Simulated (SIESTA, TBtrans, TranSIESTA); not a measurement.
# Green-function transport: Sn chain with one Pt atom in line (relaxed at zero bias, lead layers held), part 2 of 6

How does Sn chain with one Pt atom in line (relaxed at zero bias, lead layers held) carry current as the voltage rises? The current runs along the third cell vector; the first and last atoms are layers of the leads.

SIESTA 5.4.2, TranSIESTA 5.4.2 and TBtrans 5.4.2; PBE, numerical atomic orbitals (DZP), PseudoDojo norm-conserving files converted to PSML; Green functions with half-infinite leads (the session's first sound run).

So far. Step 2 (Relaxing the channel): The path lists 3 of the run's 4 geometries; the energy of the last one is missing from the table. From the first geometry to the last the energy changes by -0.0302 eV. Step 3 (Bulk run of the lead): SIESTA lists orbital radii in bohr. The longest on the lead's atoms, 7.45 bohr, is 3.94 Å, so two such orbitals overlap up to 7.88 Å; the nearest atoms of layers two apart are 11.00 Å apart.

### Step 4. Self-consistent junction, 0 V, case first run

This step: PBE, numerical atomic orbitals (DZP), PseudoDojo norm-conserving files converted to PSML; open system by non-equilibrium Green functions (TranSIESTA 5.4.2).

System of this step: Sn chain with one Pt atom in line as built, then relaxed. The cell holds 11 atoms: 10 Sn and 1 Pt. Cell: a = 9.000 Å, b = 9.000 Å, c = 29.842 Å, α = 90.0°, β = 90.0°, γ = 90.0°. Regions: left electrode layer, 3 atoms (3 Sn); scattering region, 5 atoms (4 Sn and 1 Pt); right electrode layer, 3 atoms (3 Sn). Vacuum lies along a and b. The structure's axis is c.

The scattering region is made self-consistent with the leads attached; the density comes from a contour in the complex plane, and the charge is free to flow in or out.

The input, DEV.fdf:

```
SystemLabel DEV
NumberOfAtoms 11
NumberOfSpecies 2
%block ChemicalSpeciesLabel
  1 50 Sn
  2 78 Pt
%endblock ChemicalSpeciesLabel
LatticeConstant 1.0 Ang
%block LatticeVectors
  9.000000 0.000000 0.000000
  0.000000 9.000000 0.000000
  0.000000 0.000000 29.842400
%endblock LatticeVectors
AtomicCoordinatesFormat Ang
%block AtomicCoordinatesAndAtomicSpecies
  4.500000 4.500000 1.375000 1
  4.500000 4.500000 4.125000 1
  4.500000 4.500000 6.875000 1
  4.500000 4.500000 9.658885 1
  4.500000 4.500000 12.412660 1
  4.500000 4.500000 14.921199 2
  4.500000 4.500000 17.429739 1
  4.500000 4.500000 20.183516 1
  4.500000 4.500000 22.967400 1
  4.500000 4.500000 25.717400 1
  4.500000 4.500000 28.467400 1
%endblock AtomicCoordinatesAndAtomicSpecies
XC.Functional GGA
XC.Authors PBE
PAO.BasisSize DZP
PAO.EnergyShift 0.01 Ry
PAO.SplitNorm 0.15
Mesh.Cutoff 300 Ry
ElectronicTemperature 300 K
Spin non-polarized
MaxSCFIterations 200
SCF.MustConverge true
SCF.DM.Tolerance 0.002
SCF.H.Tolerance 0.03 eV
TS.SCF.DM.Tolerance 0.0001
TS.SCF.H.Tolerance 2.205e-04 Ry
SCF.Mixer.Method Pulay
SCF.Mixer.Weight 0.1
SCF.Mixer.History 10
WriteMullikenPop 1
%block kgrid.MonkhorstPack
  1 0 0 0.0
  0 1 0 0.0
  0 0 6 0.0
%endblock kgrid.MonkhorstPack
%block TS.Elecs
  Left
  Right
%endblock TS.Elecs
%block TS.Elec.Left
  HS ELEC.TSHS
  DM-init bulk
  chemical-potential Left
  semi-inf-direction -A3
  electrode-position 1
  bulk true
  Eta 0.0001 eV
  Out-of-core true
  tbt.Out-of-core false
%endblock TS.Elec.Left
%block TS.Elec.Right
  HS ELEC.TSHS
  DM-init bulk
  chemical-potential Right
  semi-inf-direction +A3
  electrode-position end -1
  bulk true
  Eta 0.0001 eV
  Out-of-core true
  tbt.Out-of-core false
%endblock TS.Elec.Right
%block TS.ChemPots
  Left
  Right
%endblock TS.ChemPots
%block TS.ChemPot.Left
  mu V/2
  contour.eq
    begin
      C-Left
      T-Left
    end
%endblock TS.ChemPot.Left
%block TS.Contour.C-Left
  part circle
  from -120.0 eV + V/2 to -10 kT + V/2
  points 40
  method g-legendre
%endblock TS.Contour.C-Left
%block TS.Contour.T-Left
  part tail
  from prev to inf
  points 10
  method g-fermi
%endblock TS.Contour.T-Left
%block TS.ChemPot.Right
  mu -V/2
  contour.eq
    begin
      C-Right
      T-Right
    end
%endblock TS.ChemPot.Right
%block TS.Contour.C-Right
  part circle
  from -120.0 eV - V/2 to -10 kT - V/2
  points 40
  method g-legendre
%endblock TS.Contour.C-Right
%block TS.Contour.T-Right
  part tail
  from prev to inf
  points 10
  method g-fermi
%endblock TS.Contour.T-Right
TS.Elecs.Neglect.Principal true
TS.Contours.Eq.Pole 2.5 eV
%block TS.Contours.nEq
  neq
%endblock TS.Contours.nEq
%block TS.Contour.nEq.neq
  part line
  from -|V|/2 - 5 kT to |V|/2 + 5 kT
  delta 0.02 eV
  method mid-rule
%endblock TS.Contour.nEq.neq
SaveElectrostaticPotential true
DM.UseSaveDM true
SolutionMethod transiesta
TS.Voltage 0 eV
TS.SCF.dQ.Converge false
TS.Contours.nEq.Eta 0.005 eV
```

The run is started by

```
$ OMP_NUM_THREADS=1 mpirun -n 4 siesta DEV.fdf > main.scf0.out
```

Log:

```text
[set-up: chosen lines alone; mixer, timer, moment and ruler lines and repeats of a warning are left out throughout]
                           *  WELCOME TO SIESTA  *
reinit: Reading from file DEV.fdf
reinit: System Label: DEV
Semicore shell(s) with 10 electrons included in the valence for Sn
Semicore shell(s) with  8 electrons included in the valence for Pt
# WARNING: This information might be incomplete!
siesta: System type = chain
initatomlists: Number of atoms, orbitals, and projectors:     11   199   212
redata: Spin configuration                          = none
redata: Mesh Cutoff                                 =   300.0000 Ry
redata: Max. number of SCF Iter                     =      200
Total number of electrons:   158.000000
siesta: k-grid: Number of k-points = 4
ts: Voltage                                         =    0.0000 Volts
ts: Electronic temperature                          =  300.000000 K
ts: Solution method                                 =    BTD
ts:           >> Electrodes <<
ts: >> Left
ts:   Semi-infinite direction for electrode         = negative wrt. E3
ts:   Chemical shift                                =    0.000000 eV
ts:   Electronic temperature                        =  300.000000 K
ts:   Bulk H, S in electrode region                 =    T
ts: >> Right
ts:   Semi-infinite direction for electrode         = positive wrt. E3
ts:   Chemical shift                                =    0.000000 eV
ts:   Electronic temperature                        =  300.000000 K
ts:   Bulk H, S in electrode region                 =    T
ts:            >> Residual contour <<
ts:    Number of poles                              =   16
ts:          >> Equilibrium contour <<
 Left principal cell is perfect!
 Right principal cell is perfect!
Attempting to read DM, EDM from TSDE file... Failed...
Attempting to read DM from file... Failed...
transiesta: Initialization run using siesta
InitMesh: MESH = 96 x 96 x 320 = 2949120
InitMesh: Mesh cutoff (required, used) =   300.000   314.456 Ry
[...]
iscf     Eharris(eV)        E_KS(eV)     FreeEng(eV)     dDmax    Ef(eV) dHmax(eV)
   scf:    1   -24424.576119   -24784.751128   -24784.764819  1.799946 -3.100624105.435434
   scf:    2   -23787.952806   -24670.660490   -24670.730850  1.899804 -4.754096109.186328
   scf:    3   -25013.534104   -24950.760318   -24950.791369  0.716686 -3.658233 24.426408
   scf:    4   -24971.759580   -24963.718131   -24963.748775  0.191843 -3.752113 13.782124
   scf:    5   -24968.029395   -24966.067966   -24966.100257  0.062051 -3.808177  9.677133
   scf:    6   -24968.082521   -24968.241464   -24968.272364  0.141040 -3.908179  3.404215
   scf:    7   -24501.928963   -24810.240803   -24810.260285  2.197963 -3.652581 94.257324
   scf:    8   -24955.560942   -24968.162786   -24968.192061  2.013668 -4.146835  5.044092
   scf:    9   -24968.022192   -24968.098043   -24968.126568  0.011766 -4.159650  5.561387
   scf:   10   -24968.573404   -24968.363271   -24968.391209  0.034683 -4.156228  3.573412
   scf:   11   -24968.093836   -24968.241247   -24968.270163  0.015179 -4.150477  4.509959
   scf:   12   -24968.241047   -24968.241378   -24968.270138  0.001986 -4.152823  4.534984
   scf:   13   -24968.276527   -24968.259200   -24968.287797  0.002126 -4.154035  4.421396
   scf:   14   -24968.375212   -24968.319013   -24968.347268  0.007767 -4.153985  3.960804
   scf:   15   -24968.463338   -24968.394291   -24968.422555  0.009247 -4.147973  3.279427
   scf:   16   -24968.421226   -24968.407894   -24968.436133  0.002006 -4.146297  3.137280
   scf:   17   -24968.479319   -24968.444732   -24968.472908  0.004459 -4.146001  2.733971
   scf:   18   -24968.560915   -24968.559481   -24968.587357  0.033907 -4.133303  0.172589
   scf:   19   -24968.551943   -24968.557625   -24968.585736  0.006450 -4.131800  0.358207
   scf:   20   -24968.558379   -24968.559707   -24968.587629  0.005913 -4.131899  0.124432
   scf:   21   -24968.560085   -24968.559954   -24968.587877  0.001150 -4.133058  0.036252
   scf:   22   -24968.559955   -24968.559967   -24968.587907  0.000668 -4.133352  0.002439
SCF Convergence by DM+H criterion
max |DM_out - DM_in|         :     0.0006680363
max |H_out - H_in|      (eV) :     0.0024391535
SCF cycle converged after 22 iterations
[...]
*  WELCOME TO TRANSIESTA  *
[...]
transiesta: Initializing bulk DM in electrodes.
[...]
transiesta: Charge distribution, target =    158.00000
Total charge                  [Q]  :    157.97886
Device                        [D]  :     72.99243
Left                          [E1] :    40.95418
Left                 / device [C1] :     1.01612
Right                         [E2] :    40.95418
Right                / device [C2] :     1.01612
Other                         [O]  :      1.04582
Excess charge                [dQ]  : -2.11446E-02
ts-q:         D        E1        C1        E2        C2         dQ
ts-q:    72.646    40.954     0.934    40.954     0.934 -0.531E+00
[...]
iscf     Eharris(eV)        E_KS(eV)     FreeEng(eV)     dDmax    Ef(eV) dHmax(eV)
ts-scf:    1   -28981.794961   -28987.140353   -28987.140353  0.107622 -4.133352  2.124318
ts-q:    73.713    40.954     1.121    40.954     1.121  0.909E+00
ts-scf:    2   -29001.286498   -28996.218657   -28996.218657  0.219283 -4.133352  4.160199
ts-q:    72.927    40.954     1.062    40.954     1.062  0.527E-02
ts-scf:    3   -28986.729580   -28991.884619   -28991.884619  0.080180 -4.133352  0.425914
ts-q:    72.940    40.954     1.052    40.954     1.052 -0.274E-02
ts-scf:    4   -28991.512334   -28991.702578   -28991.702578  0.009398 -4.133352  0.116525
ts-q:    72.920    40.954     1.052    40.954     1.053 -0.201E-01
ts-scf:    5   -28991.698477   -28991.702009   -28991.702009  0.007985 -4.133352  0.094219
ts-q:    72.927    40.954     1.055    40.954     1.054 -0.950E-02
ts-scf:    6   -28991.880066   -28991.790967   -28991.790967  0.003277 -4.133352  0.061823
ts-q:    72.940    40.954     1.058    40.954     1.058  0.926E-02
ts-scf:    7   -28992.112257   -28991.951735   -28991.951735  0.004172 -4.133352  0.074426
ts-q:    72.903    40.954     1.046    40.954     1.046 -0.502E-01
ts-scf:    8   -28991.081264   -28991.520777   -28991.520777  0.013938 -4.133352  0.163501
ts-q:    73.018    40.954     1.070    40.954     1.070  0.112E+00
ts-scf:    9   -28993.728991   -28992.647977   -28992.647977  0.027626 -4.133352  0.498551
ts-q:    72.925    40.954     1.054    40.954     1.054 -0.134E-01
ts-scf:   10   -28990.975933   -28991.821970   -28991.821970  0.018562 -4.133352  0.039905
ts-q:    72.917    40.954     1.051    40.954     1.051 -0.268E-01
ts-scf:   11   -28991.583536   -28991.703308   -28991.703308  0.003601 -4.133352  0.070192
ts-q:    72.936    40.954     1.054    40.954     1.054 -0.243E-02
ts-scf:   12   -28992.025804   -28991.864489   -28991.864489  0.003518 -4.133352  0.031623
ts-q:    72.930    40.954     1.053    40.954     1.053 -0.103E-01
ts-scf:   13   -28991.756834   -28991.810839   -28991.810839  0.001238 -4.133352  0.001467
ts-q:    72.930    40.954     1.053    40.954     1.053 -0.984E-02
ts-scf:   14   -28991.817809   -28991.814316   -28991.814316  0.000097 -4.133352  0.000403
SCF Convergence by DM+H criterion
max |DM_out - DM_in|         :     0.0000971959
max |H_out - H_in|      (eV) :     0.0004032200
     Q(TS) - Q(dev)          :    -0.0098442034
SCF cycle converged after 14 iterations
[...]
siesta: E_KS(eV) =           -24968.1956
[...]
Max    0.147661    constrained
[...]
Max    0.147661    constrained
[...]
transiesta: Charge distribution, target =    158.00000
Total charge                  [Q]  :    157.99016
Device                        [D]  :     72.93027
Left                          [E1] :    40.95418
Left                 / device [C1] :     1.05285
Right                         [E2] :    40.95418
Right                / device [C2] :     1.05285
Other                         [O]  :      1.04582
Excess charge                [dQ]  : -9.84420E-03
[...]
siesta: Final energy (eV):
siesta:  Band Struct. =   -3421.516546
siesta:       Kinetic =   13809.024288
siesta:       Hartree =   16432.389223
siesta:         Edftu =       0.000000
siesta:       Eso     =       0.000000
siesta:    Ext. field =       0.000000
siesta:         Exch. =   -6260.008236
siesta:         Corr. =    -372.279705
siesta:     Bulk bias =       0.000000
siesta:   Exch.-corr. =   -6632.287941
siesta:  Ion-electron =  -46228.351805
siesta:       Ion-ion =   -2348.969402
siesta:       Ekinion =       0.000000
siesta: D3 dispersion =       0.000000
siesta:         Total =  -24968.195637
ts:         E-dN  =       0.000000
ts:     Band Stru =   -1730.985490
ts:       Kinetic =    6141.658665
ts:      Ion-elec =  -42584.604861
ts:         Total =  -28991.814316
siesta:         Fermi =      -4.133352
siesta: Atomic forces (eV/Ang):
siesta:      1    0.000000   -0.000000    0.005945
siesta:      2   -0.000000    0.000000    0.090200
siesta:      3    0.000000   -0.000000   -0.055179
siesta:      4   -0.000000   -0.000000    0.147649
siesta:      5   -0.000000    0.000000    0.033583
siesta:      6    0.000000    0.000000    0.000011
siesta:      7   -0.000000   -0.000000   -0.033586
siesta:      8   -0.000000    0.000000   -0.147661
siesta:      9    0.000000    0.000000    0.055176
siesta:     10   -0.000000    0.000000   -0.090194
siesta:     11   -0.000000    0.000000   -0.005942
siesta: ----------------------------------------
siesta:    Tot    0.000000    0.000000    0.000001
[...]
WARNING: BASIS_ENTHALPY and BASIS_HARRIS_ENTHALPY files are deprecated. They will be removed in future releases.
[...]
Mulliken Atomic Populations:
Atom #   charge [q] valence [e]  Species
     1    -0.000000   14.000000  Sn
     2    -0.000438   14.000438  Sn
     3    -0.003081   14.003081  Sn
     4    -0.018115   14.018115  Sn
     5     0.166265   13.833735  Sn
     6    -0.279420   18.279420  Pt
     7     0.166266   13.833734  Sn
     8    -0.018115   14.018115  Sn
     9    -0.003081   14.003081  Sn
    10    -0.000438   14.000438  Sn
    11     0.000000   14.000000  Sn
--------------------
 Total     0.009844
[...]
dhscf: Vacuum level (max, mean) =    0.296111    0.042418 eV
[...]
Job completed
Job completed
```

Wall time 29 s (4 MPI ranks of Arm Neoverse V2, shared host); peak memory 1.2 GiB.

This step gave:

```
orbitals                         : 199
excess charge of the open region : -0.00984 e
```

The open region is not held to a fixed charge; it ends 0.0098 electron under neutrality, which is small.

### Step 5. Transmission at zero bias, case first run

This step: PBE, numerical atomic orbitals (DZP), PseudoDojo norm-conserving files converted to PSML; open system by non-equilibrium Green functions (TBtrans 5.4.2).

T(E) comes from the Green function of the saved Hamiltonian with both leads attached, energy by energy.

The input, TBT.fdf:

```
TS.Voltage 0 eV
%block TBT.k
  1 0 0 0.0
  0 1 0 0.0
  0 0 1 0.0
%endblock TBT.k
%block TBT.Contour.line
  from -2.0125 eV to 2.0125 eV
  delta 0.025 eV
  method mid-rule
%endblock TBT.Contour.line
TBT.T.Bulk true
TBT.DOS.Gf true
TBT.T.Eig 3
TBT.Elecs.Eta 0.0001 eV
TBT.DOS.A true
TBT.Current.Orb true
%include DEV.fdf
```

The run is started by

```
$ OMP_NUM_THREADS=1 mpirun -n 4 tbtrans TBT.fdf > main.tbt0.out
```

Log:

```text
[set-up: chosen lines alone; mixer, timer, moment and ruler lines and repeats of a warning are left out throughout]
                           *  WELCOME TO TBtrans  *
reinit: Reading from file TBT.fdf
reinit: System Label: DEV
tbt: Number of transport k-points = 1
tbt: Electronic temperature (reference)             =  300.0000 K
tbt: No applied bias
tbt:           >> Electrodes <<
tbt: >> Left
tbt:   Chemical shift                               =    0.000000 eV
tbt:   Electronic temperature                       =  300.000000 K
tbt:   Electrode self-energy imaginary Eta          =  0.1000E-03 eV
tbt: >> Right
tbt:   Chemical shift                               =    0.000000 eV
tbt:   Electronic temperature                       =  300.000000 K
tbt:   Electrode self-energy imaginary Eta          =  0.1000E-03 eV
ts:              >> TBtrans contour <<
 Left principal cell is perfect!
 Right principal cell is perfect!
Region (5): [A]-device
  [ 4 -- 8 ]
  [ 1 -- 3 ]
  [ 4 -- 5 ]
  [ 9 -- 11 ]
  [ 7 -- 8 ]
Region (3): [TRI] device region
tbt: [memory] sum of electrode and sparse: 859.832 kB
tbt: Estimated file size of DEV.TBT.nc: 4.458 MB
[...]
Currents (ensure entire Fermi function window):
Left -> Right, V [V] / I [A]:  0.00000     V /  0.00000     A
Left -> Right, V [V] / P [W]:  0.00000     V /  0.00000     W
```

Run time: 1.4 s. Hardware: 4 MPI ranks; peak memory 0.18 GiB.

This step gave:

| Quantity | Value |
| --- | --- |
| transmission at the Fermi level | 2.154 |
| open channels of the lead | 2.999 |
| conductance | 2.150 G₀ |
| thermopower | -1.508 μV/K |

One spin. Transmission against energy, zero at the Fermi level:

| energy (eV) | transmission |
| --- | --- |
| -2.000 | 0.987 |
| -1.800 | 0.986 |
| -1.600 | 0.990 |
| -1.400 | 0.996 |
| -1.200 | 0.999 |
| -1.000 | 0.940 |
| -0.800 | 0.350 |
| -0.600 | 0.633 |
| -0.400 | 1.52 |
| -0.200 | 1.98 |
| 0.000 | 2.15 |
| 0.200 | 2.19 |
| 0.400 | 2.16 |
| 0.600 | 2.12 |
| 0.800 | 2.08 |
| 1.000 | 2.07 |
| 1.200 | 2.08 |
| 1.400 | 2.10 |
| 1.600 | 2.14 |
| 1.800 | 2.18 |
| 2.000 | 2.20 |

Mulliken DOS an atom, one spin over height of the atomic layer and energy from the Fermi level.

Values in states/eV, 22 rows by 5 columns, each cell a mean:
```
0.46 0.45 0.20 0.45 0.46
0.40 0.46 0.20 0.46 0.40
0.35 0.47 0.20 0.47 0.35
0.29 0.49 0.20 0.49 0.29
0.26 0.50 0.21 0.50 0.26
0.24 0.52 0.21 0.52 0.24
0.24 0.54 0.22 0.54 0.24
0.28 0.57 0.23 0.57 0.28
0.34 0.59 0.25 0.59 0.34
0.44 0.63 0.26 0.63 0.44
0.57 0.67 0.28 0.67 0.57
0.73 0.72 0.32 0.72 0.73
0.93 0.76 0.72 0.76 0.93
1.08 0.74 0.62 0.74 1.08
0.96 0.57 1.41 0.57 0.96
0.20 0.17 1.59 0.17 0.20
0.06 0.08 0.65 0.08 0.06
0.07 0.08 0.31 0.08 0.07
0.07 0.08 0.19 0.08 0.07
0.07 0.08 0.15 0.08 0.07
0.07 0.08 0.12 0.08 0.07
0.07 0.09 0.12 0.09 0.07
```
Columns: height of the atomic layer (Å) from 9.66 to 20.2; rows upwards: energy from the Fermi level (eV) from -2 to 2.

One spin. The open channels of the lead by energy, zero at the Fermi level:

| energy (eV) | open channels of the lead |
| --- | --- |
| -2.000 | 1.000 |
| -1.900 | 1.000 |
| -1.800 | 1.000 |
| -1.700 | 1.000 |
| -1.600 | 1.000 |
| -1.500 | 1.000 |
| -1.400 | 1.000 |
| -1.300 | 1.000 |
| -1.200 | 1.000 |
| -1.100 | 1.000 |
| -1.000 | 1.000 |
| -0.900 | 1.000 |
| -0.800 | 2.99 |
| -0.700 | 3.00 |
| -0.600 | 3.00 |
| -0.500 | 3.00 |
| -0.400 | 3.00 |
| -0.300 | 3.00 |
| -0.200 | 3.00 |
| -0.100 | 3.00 |
| 0.000 | 3.00 |
| 0.100 | 3.00 |
| 0.200 | 3.00 |
| 0.300 | 3.00 |
| 0.400 | 3.00 |
| 0.500 | 3.00 |
| 0.600 | 3.00 |
| 0.700 | 3.00 |
| 0.800 | 3.00 |
| 0.900 | 3.00 |
| 1.000 | 3.00 |
| 1.100 | 3.00 |
| 1.200 | 3.00 |
| 1.300 | 3.00 |
| 1.400 | 3.00 |
| 1.500 | 3.00 |
| 1.600 | 3.00 |
| 1.700 | 3.00 |
| 1.800 | 3.00 |
| 1.900 | 3.00 |
| 2.000 | 3.00 |

One spin; device region. Table of density of states, device by energy, zero at the Fermi level; read off at these points:

| energy (eV) | density of states, device (states/eV) |
| --- | --- |
| -2.00 | 0.460 |
| -1.90 | 0.418 |
| -1.80 | 0.422 |
| -1.70 | 0.429 |
| -1.60 | 0.440 |
| -1.50 | 0.455 |
| -1.40 | 0.480 |
| -1.30 | 0.519 |
| -1.20 | 0.584 |
| -1.10 | 0.702 |
| -1.00 | 0.935 |
| -0.90 | 1.42 |
| -0.80 | 2.74 |
| -0.70 | 4.45 |
| -0.65 | 4.52 |
| -0.60 | 4.48 |
| -0.50 | 4.35 |
| -0.40 | 4.14 |
| -0.30 | 5.33 |
| -0.20 | 3.53 |
| -0.10 | 3.23 |
| 0.00 | 2.97 |
| 0.10 | 2.74 |
| 0.20 | 2.53 |
| 0.30 | 2.36 |
| 0.40 | 2.20 |
| 0.50 | 2.07 |
| 0.60 | 1.96 |
| 0.70 | 1.87 |
| 0.80 | 1.80 |
| 0.90 | 1.75 |
| 1.00 | 1.73 |
| 1.10 | 1.72 |
| 1.20 | 1.72 |
| 1.30 | 1.74 |
| 1.40 | 1.77 |
| 1.50 | 1.81 |
| 1.60 | 1.86 |
| 1.70 | 1.91 |
| 1.80 | 1.96 |
| 1.90 | 2.01 |
| 2.00 | 2.07 |

Table of eigenchannel transmission by energy, zero at the Fermi level:

| energy (eV) | channel 1 | channel 2 | channel 3 |
| --- | --- | --- | --- |
| -2.000 | 0.987 | 3.3e-10 | 3.3e-10 |
| -1.800 | 0.986 | 5.1e-12 | 5.1e-12 |
| -1.600 | 0.990 | 3.9e-12 | 3.9e-12 |
| -1.400 | 0.996 | 5.0e-12 | 5.0e-12 |
| -1.200 | 0.999 | 1.2e-11 | 1.2e-11 |
| -1.000 | 0.940 | 1.0e-10 | 1.0e-10 |
| -0.800 | 0.341 | 0.00486 | 0.00486 |
| -0.600 | 0.233 | 0.233 | 0.167 |
| -0.400 | 0.508 | 0.508 | 0.505 |
| -0.200 | 0.674 | 0.674 | 0.633 |
| 0.000 | 0.733 | 0.733 | 0.687 |
| 0.200 | 0.737 | 0.737 | 0.713 |
| 0.400 | 0.725 | 0.717 | 0.717 |
| 0.600 | 0.729 | 0.694 | 0.694 |
| 0.800 | 0.730 | 0.677 | 0.677 |
| 1.000 | 0.728 | 0.671 | 0.671 |
| 1.200 | 0.725 | 0.676 | 0.676 |
| 1.400 | 0.722 | 0.690 | 0.690 |
| 1.600 | 0.720 | 0.710 | 0.710 |
| 1.800 | 0.729 | 0.729 | 0.718 |
| 2.000 | 0.743 | 0.743 | 0.717 |

The conductance is 2.15 G0. The largest eigenchannels at the Fermi level pass 0.73, 0.73 and 0.69. By hand: With G0 = 2e²/h = 77.48 µS, G = 2.15 × 77.48 µS = 167 µS, a resistance of 6.00 kΩ. Mott's formula S = −(π²k²T/3e) d ln T/dE has the factor 7.33 µV/K × eV at 300 K; T(−0.05 eV) = 2.129 and T(+0.05 eV) = 2.171 give a slope of 0.198 per eV and S ≈ -1.45 µV/K, against -1.51 from the full integral. The shot noise follows from the channels: F = ΣT(1 − T)/ΣT = 0.606 / 2.15 = 0.28.

[end of part 2 of 6]

[Logs are printed without paths, hosts, clocks, repeated set-up lines and the standing remarks that a program may print on its own settings, such as how far it seeks lower states.]

[Hosts, paths, dates, database ids (printed as entryN), source tags and the programs' standing remarks are cut or masked in the printed files.]

[The hand estimate by Mott's formula is printed only where it lies within 25 % of the full integral.]
